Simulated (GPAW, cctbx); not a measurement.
# What do these deviations say about the bonding?

MgB2, P6/mmm (no. 191), a = 3.0860 Å, b = 3.0860 Å, c = 3.5210 Å, α = 90.00°, β = 90.00°, γ = 120.00°.

```csv
atom,mult.,x,y,z
Mg1,1,0,0,0
B1,2,1/3,2/3,1/2
```

The cell is fixed at the measured lattice constants.

Absolute values of the static structure factors of the conventional cell from DFT (PBE, GPAW) against free spherical atoms, in electrons:

| hkl | d (Å) | free atoms | crystal |
| --- | --- | --- | --- |
| 001 | 3.521 | 2.81 | 2.20 |
| 100 | 2.673 | 6.07 | 5.80 |
| 101 | 2.129 | 10.64 | 10.76 |
| 002 | 1.760 | 11.75 | 11.89 |
| 110 | 1.543 | 10.89 | 10.76 |
| 102 | 1.470 | 5.08 | 5.05 |
| 111 | 1.413 | 3.16 | 3.26 |
| 200 | 1.336 | 4.75 | 4.94 |
| 201 | 1.249 | 7.85 | 7.75 |
| 003 | 1.174 | 2.59 | 2.48 |

**Question.** Which way does charge move, and which reflections show it best?

Project each element's phase sum on the total phase. |F| rises if density moves to atoms that scatter in phase and falls if it moves to atoms that scatter against it; the rule is for low angles, since changes of shape take over beyond. Where all elements are in phase the terms compete, and the compactness of the donor's and the acceptor's density matters too.

| hkl | Mg in phase | B in phase | change (e) | (%) |
| --- | --- | --- | --- | --- |
| 001 | +1.0 | -2.0 | -0.61 | -21.8 |
| 100 | +1.0 | -1.0 | -0.27 | -4.5 |
| 101 | +1.0 | +1.0 | +0.12 | +1.1 |
| 002 | +1.0 | +2.0 | +0.14 | +1.2 |
| 110 | +1.0 | +2.0 | -0.13 | -1.2 |
| 102 | +1.0 | -1.0 | -0.04 | -0.7 |
| 111 | +1.0 | -2.0 | +0.10 | +3.2 |
| 200 | +1.0 | -1.0 | +0.19 | +4.0 |

Low-angle reflections that set elements apart and change by more than 0.05 e: 001 and 100. The signs fit a gain of density on B and a loss on Mg. The best witness is 001, -21.8 %, where B enters with -2.0. The real-space density agrees: Voronoi charges Mg +0.42, B -0.21 e. The shortest bond, B–B, has Δρ = +0.22 e/Å³ at its midpoint, a covalent bond charge.

Run times and hardware (MgB2), on shared hosts:

| program | run | level | atoms | k-mesh | cutoff | hardware | wall time |
| --- | --- | --- | --- | --- | --- | --- | --- |
| GPAW | SCF and density | PBE | 3 | 15×15×11 | 700 eV | 4 MPI ranks of Arm Neoverse N1 | 21 s |
| cctbx | structure factors | – | – | – | – | 1 thread of Arm Neoverse N1 | 0.67 s |

Each time is that of one step. Some steps read the files of earlier runs, which need not all be listed here.

[Outputs are excerpts: Python notices, other lines and further rows are left out; steps that failed or that the build refused (PBEsol, TPSS) are not shown.]

[Logs are printed without paths, hosts, clocks, repeated set-up lines and the standing remarks that a program may print on its own settings, such as how far it seeks lower states.]
